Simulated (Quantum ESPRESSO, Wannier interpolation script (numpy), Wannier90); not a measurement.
# 2H NiSSe monolayer: intrinsic spin Hall effect, part 3 of 3

How well does 2H NiSSe monolayer turn a charge current into a spin current?

Quantum ESPRESSO and Wannier90; PBE, plane waves, spinors with spin–orbit coupling; Wannier interpolation.

So far. Step 3 (Relaxation): Over 14 geometries the lattice constant goes from 3.211 to 3.338 Å and the thickness between the outer atoms from 2.81 to 2.62 Å; the total force ends at 0.012 eV/Å. Step 4 (Self-consistent run): The run, held to time reversal, converged; its Fermi energy lies at 0.60 eV on this program's zero.

### Step 10. Interpolation on dense meshes

Level of this step: Wannier interpolation of PBE plane-wave DFT on spinors with spin-orbit coupling, PseudoDojo norm-conserving fully relativistic potentials; rigid bands, intrinsic parts (Wannier interpolation script (numpy)).

The spin Berry curvature peaks sharply where spin–orbit coupling splits states near the Fermi energy, so the sum is repeated on finer meshes, and a temperature smooths the occupation step.

A script takes Wannier90's subspace and gauge as they are, with no iterations of its own, and reads the exact spin matrices. Pairs of states closer than 0.02 eV are damped in the spin and orbital sums (the key broadening serves the optics alone). Meshes are rounded to multiples of the Wannier mesh, and the results are averaged over the point group, which imposes its zeros and equalities. The cell holds 16.1 Å along the normal, vacuum included. Logs give S/cm of that cell; tables and results give the sheet's conductance, and components with a current or field along the normal have no meaning.

berry.in

```
seed = w
model = wannier90
reduce_mesh = true
fermi_energy = 0.59657
temperature = 300
threads = 4
electrons = 22
meshes = 55 55 1  120 120 1  180 180 1
outer_window = -15.27 21.41
frozen_window = -15.27 3.6
broadening = 0.1
plane = -0.5 -0.5 -0.0  1 0 0  0 1 0
plane_points = 61
node_window = 0.2
node_mesh = 14
filled_bands = 22
```

Command:

```console
$ python berry.py berry.in
```

Output:

```text
Wannier interpolation of Berry-phase quantities

 bands 94, functions 28, k-points 25 (5 5 1), neighbours 8
 states in the outer window: 76 to 92; frozen: 26 to 26
 subspace: Omega_I = 23.1827 A^2 [...]; least singular value of the projections 2.91e-01; [...]; share on the trial orbitals 0.9337
 total spread 34.5478 A^2
   n      centre (A)                     spread (A^2)
   1    0.0000    0.0000    7.3116     1.8897
   2    0.0000    0.0000    7.3116     1.8897
   3    0.0000    0.0000    8.1286     0.5638
   4    0.0000    0.0000    8.1286     0.5638
   5    0.0000   -0.0077    8.1288     0.5266
   6    0.0000   -0.0077    8.1288     0.5266
[...]
sums are averaged over 12 operations of the point group (6 with time reversal)
 Fermi level of the model for 22 electrons at 300 K: 0.6310 eV (+34 meV from the typed one)
 model ready after 1 s

 anomalous Hall conductivity at the Fermi level (S/cm)
   mesh            T = 0: yz          zx          xy    |  T: yz          zx          xy       seconds   points summed
   55   55    1          0.0         0.0         0.0  |         0.0         0.0         0.0       1.2      3025
  120  120    1          0.0         0.0         0.0  |         0.0         0.0         0.0       0.6      1525
  180  180    1          0.0         0.0         0.0  |         0.0         0.0         0.0       1.2      3175
 mesh 55 55 1: spin Hall z:xy x:yz y:zx    -106.7      -3.9      17.5; orbital     736.0    -218.1     -61.7; Nernst   0.000   0.000   0.000
 mesh 120 120 1: spin Hall z:xy x:yz y:zx    -102.1      -3.9      17.5; orbital     739.4    -217.9     -63.4; Nernst   0.000   0.000   0.000
 mesh 180 180 1: spin Hall z:xy x:yz y:zx    -105.4      -3.9      17.6; orbital     738.6    -218.0     -61.7; Nernst   0.000   0.000   0.000
 largest part removed by the averaging on the shifted mesh 55 55 1 (noise of model and mesh): ahc 3, shc 10, ohc 50

 at the Fermi level, T = 300 K: states below 22.000, density of states 3.409 /eV a cell
[...]
plasma energies xx yy zz (eV):    2.705    2.705    0.000
[...]
spin Hall conductivity ((hbar/e) S/cm); rows current, columns field
   x       -81.1        0.0        0.0
             0.0       81.1       -3.9
             0.0      -17.6        0.0
   y         0.0       81.1        3.9
            81.1        0.0        0.0
            17.6        0.0        0.0
   z         0.0     -105.4        0.0
           105.4        0.0        0.0
             0.0        0.0        0.0
 orbital (atom-centred) Hall conductivity ((hbar/e) S/cm); rows current, columns field
   x       178.2        0.0        0.0
             0.0     -178.2     -218.0
             0.0       61.7        0.0
   y         0.0     -178.2      218.0
          -178.2        0.0        0.0
           -61.7        0.0        0.0
   z         0.0      738.6        0.0
          -738.6        0.0        0.0
             0.0        0.0        0.0
 Berry curvature dipole D_ab:   0.0000  -0.0103   0.0000   0.0103   0.0000   0.0000   0.0000   0.0000   0.0000

[...]
curvature map on 61 x 61 points: largest |Omega| x y z (A^2)        7.3        8.1       41.0

 touching points of neighbouring bands within 0.2 eV: 2 found (1 s; the search isn't exhaustive)
    k (fractional)              lower band  E-EF (eV)  Chern number
  -0.2005   0.0000   0.0000       23       0.034 line or unresolved
   0.0000  -0.2005   0.0000       23       0.034 line or unresolved

 hybrid Wannier centres of the lowest 22 bands of the model
   normal  place   least direct gap (eV)   Z2
   b3      0.0          0.017                  1

 done after 7 s
```

Wall time 7.8 s (4 threads of Arm Neoverse V1, shared host); peak memory 0.2 GiB; 17 s of CPU time.

Counting electrons on the dense mesh moves the Fermi energy by +34 meV from the typed one; the mesh and smearing of the self-consistent run and the miss of the model all enter. All sums of the script use the moved value.

The model follows the run's bands within 1.5 eV of the Fermi energy to 9.5 meV r.m.s. and 50 meV at worst, inside the 50 and 400 meV that were set as limits.

On the meshes from coarse to fine the spin Hall component z:xy at 300 K reads -0.442, -0.423 and -0.437 (hbar/e) e²/h. The last step changes it by about 3 %.

Table of hybrid Wannier centre by k along the second vector; 7 of 22 lines; values in fraction of the first vector:

```
k along the second vector        1        2       3       4      5      6      7
                     0.00    0.006    0.006   0.043   0.043  0.076  0.076  0.245
                     0.05        0    0.014   0.024   0.052  0.059   0.11  0.201
                     0.10        0    0.015   0.038   0.069  0.097  0.138  0.153
                     0.15  0.00900    0.046   0.096   0.109  0.133  0.154  0.178
                     0.20    0.004    0.041   0.078   0.086  0.146  0.158  0.205
                     0.25    0.002    0.003   0.072   0.076  0.172   0.18   0.26
                     0.30  0.00200  0.00300  0.0700  0.0720  0.198  0.203  0.267
                     0.35        0  0.00200   0.003  0.0680   0.07  0.216  0.219
                     0.40        0        0   0.003   0.003  0.068  0.069  0.228
                     0.45        0        0   0.003   0.003  0.068  0.068  0.235
                     0.50        0        0   0.003   0.003  0.068  0.068  0.237
                     0.55        0        0   0.003   0.003  0.068  0.068  0.235
                     0.60        0        0   0.003   0.003  0.068  0.069  0.228
                     0.65        0    0.002   0.003   0.068   0.07  0.216  0.219
                     0.70    0.002    0.003    0.07  0.0720  0.198  0.203  0.267
                     0.75    0.002    0.003   0.072   0.076  0.172   0.18   0.26
                     0.80    0.004    0.041   0.078   0.086  0.146  0.158  0.205
                     0.85  0.00900   0.0460  0.0960   0.109  0.133  0.154  0.178
                     0.90        0    0.015   0.038   0.069  0.097  0.138  0.153
                     0.95        0   0.0140  0.0240  0.0520  0.059  0.110  0.201
                     1.00    0.006    0.006   0.043   0.043  0.076  0.076  0.245
```

The lowest 22 bands of the model come within 17 meV of the next, too close against the model's miss for its index to be trusted.

T = 300 K, mesh [180, 180, 1]. The spin Hall conductivity, z:xy by shift of the Fermi energy, zero at the neutral filling:

```
shift of the Fermi energy (eV)  spin Hall conductivity, z:xy ((hbar/e) e²/h)
                         -1.50                                         0.352
                         -1.40                                         0.386
                         -1.35                                          0.35
                         -1.25                                         0.251
                         -1.20                                         0.221
                         -1.10                                         0.185
                         -1.00                                         0.116
                         -0.95                                         0.055
                         -0.85                                          0.06
                         -0.75                                         0.112
                         -0.70                                         0.134
                         -0.60                                         0.153
                         -0.55                                         0.156
                         -0.45                                         0.143
                         -0.35                                         0.094
                         -0.30                                         0.046
                         -0.20                                        -0.209
                         -0.10                                        -0.403
                         -0.05                                        -0.434
                          0.00                                        -0.437
                          0.05                                         -0.33
                          0.10                                        -0.163
                          0.20                                          0.03
                          0.30                                         0.116
                          0.35                                         0.147
                          0.45                                         0.174
                          0.55                                         0.226
                          0.60                                         0.321
                          0.70                                          0.56
                          0.75                                         0.678
                          0.85                                         0.967
                          0.95                                          1.16
                          1.00                                         0.927
                          1.10                                         0.255
                          1.20                                         0.009
                          1.25                                         -0.01
                          1.35                                        -0.004
                          1.40                                        -0.003
                          1.50                                        -0.003
```

Sign(Ω) log10(1 + |Ω|/Å²), Ω along z of the filled states over k along [1.0, 0.0, 0.0] and k along [0.0, 1.0, 0.0].

Ten even steps from '0' (-1.25) to '9' (1.25), each cell a mean:
```
455667767766655443332232233344
445566677766655443332333332334
344555666666555443332333333233
334445555445555443332333333332
223344443222344444332233333332
322345552122213554332233333333
222346776212112787643222333332
222346779530003688764332223322
333346776785334698777533333333
444445788796544569888754444444
444445568575555555768755444444
555555442132444444424134455555
555555542111034554302112455555
666666664222103566412322356666
776677766532113699964022356777
766666777653212788787322356777
666666667766544687778744456776
766666667766555556777655556677
766666666766655444455444455566
667666666766655444333333444556
566766666766655443332223334455
556667767766655443332232233445
```
Columns: k along [1.0, 0.0, 0.0] from -0.5 to 0.5; rows upwards: k along [0.0, 1.0, 0.0] from -0.5 to 0.5.

### Step 11. Size in conductance quanta

The log gives -105.4 (ħ/e) × S/cm for a cell 16.06 Å high. A sheet's conductance is that value times the height: -105.4 S/cm × 16.06×10⁻⁸ cm = -1.693×10⁻⁵ S. One quantum is e²/h = 3.874×10⁻⁵ S, so the sheet carries -0.437 (ħ/e) × e²/h, whatever the vacuum.

### Step 12. What came out

```yaml
spin_hall_conductivity_z_xy_spin_current_field_at_300_k: -0.437 (hbar/e) e²/h
wannier_functions: 28, miss along the path 9.5 meV r.m.s. near the Fermi energy
```

**Reading.** The spin Hall conductivity z:xy is -0.437 (hbar/e) e²/h. Within ±1.0 eV this spin Hall component is largest in size, about 1.2, with the Fermi energy shifted by 0.95 eV, and it changes sign in that range; away from zero shift the mesh wasn't checked. The curvature on the map reaches about 41 Å². Only the intrinsic part is computed; wherever there are carriers, scattering adds side-jump and skew parts of either sign.

[Logs and program files are shortened in this print: banners, set-up blocks, solver, clock and traceback lines can be left out without a mark of their own.]

[Logs are printed without paths, hosts, clocks, repeated set-up lines and the standing remarks that a program may print on its own settings, such as how far it seeks lower states.]

[Hosts, paths, dates, database ids (printed as entryN), source tags and the programs' standing remarks are cut or masked in the printed files.]

[Where a cell is said to come from a database of computed structures, the database is the Materials Project.]

[Lattice constants of own cells that a recipe calls measured were typed without a cited source.]

[This study's Quantum ESPRESSO runs used version 7.5.]
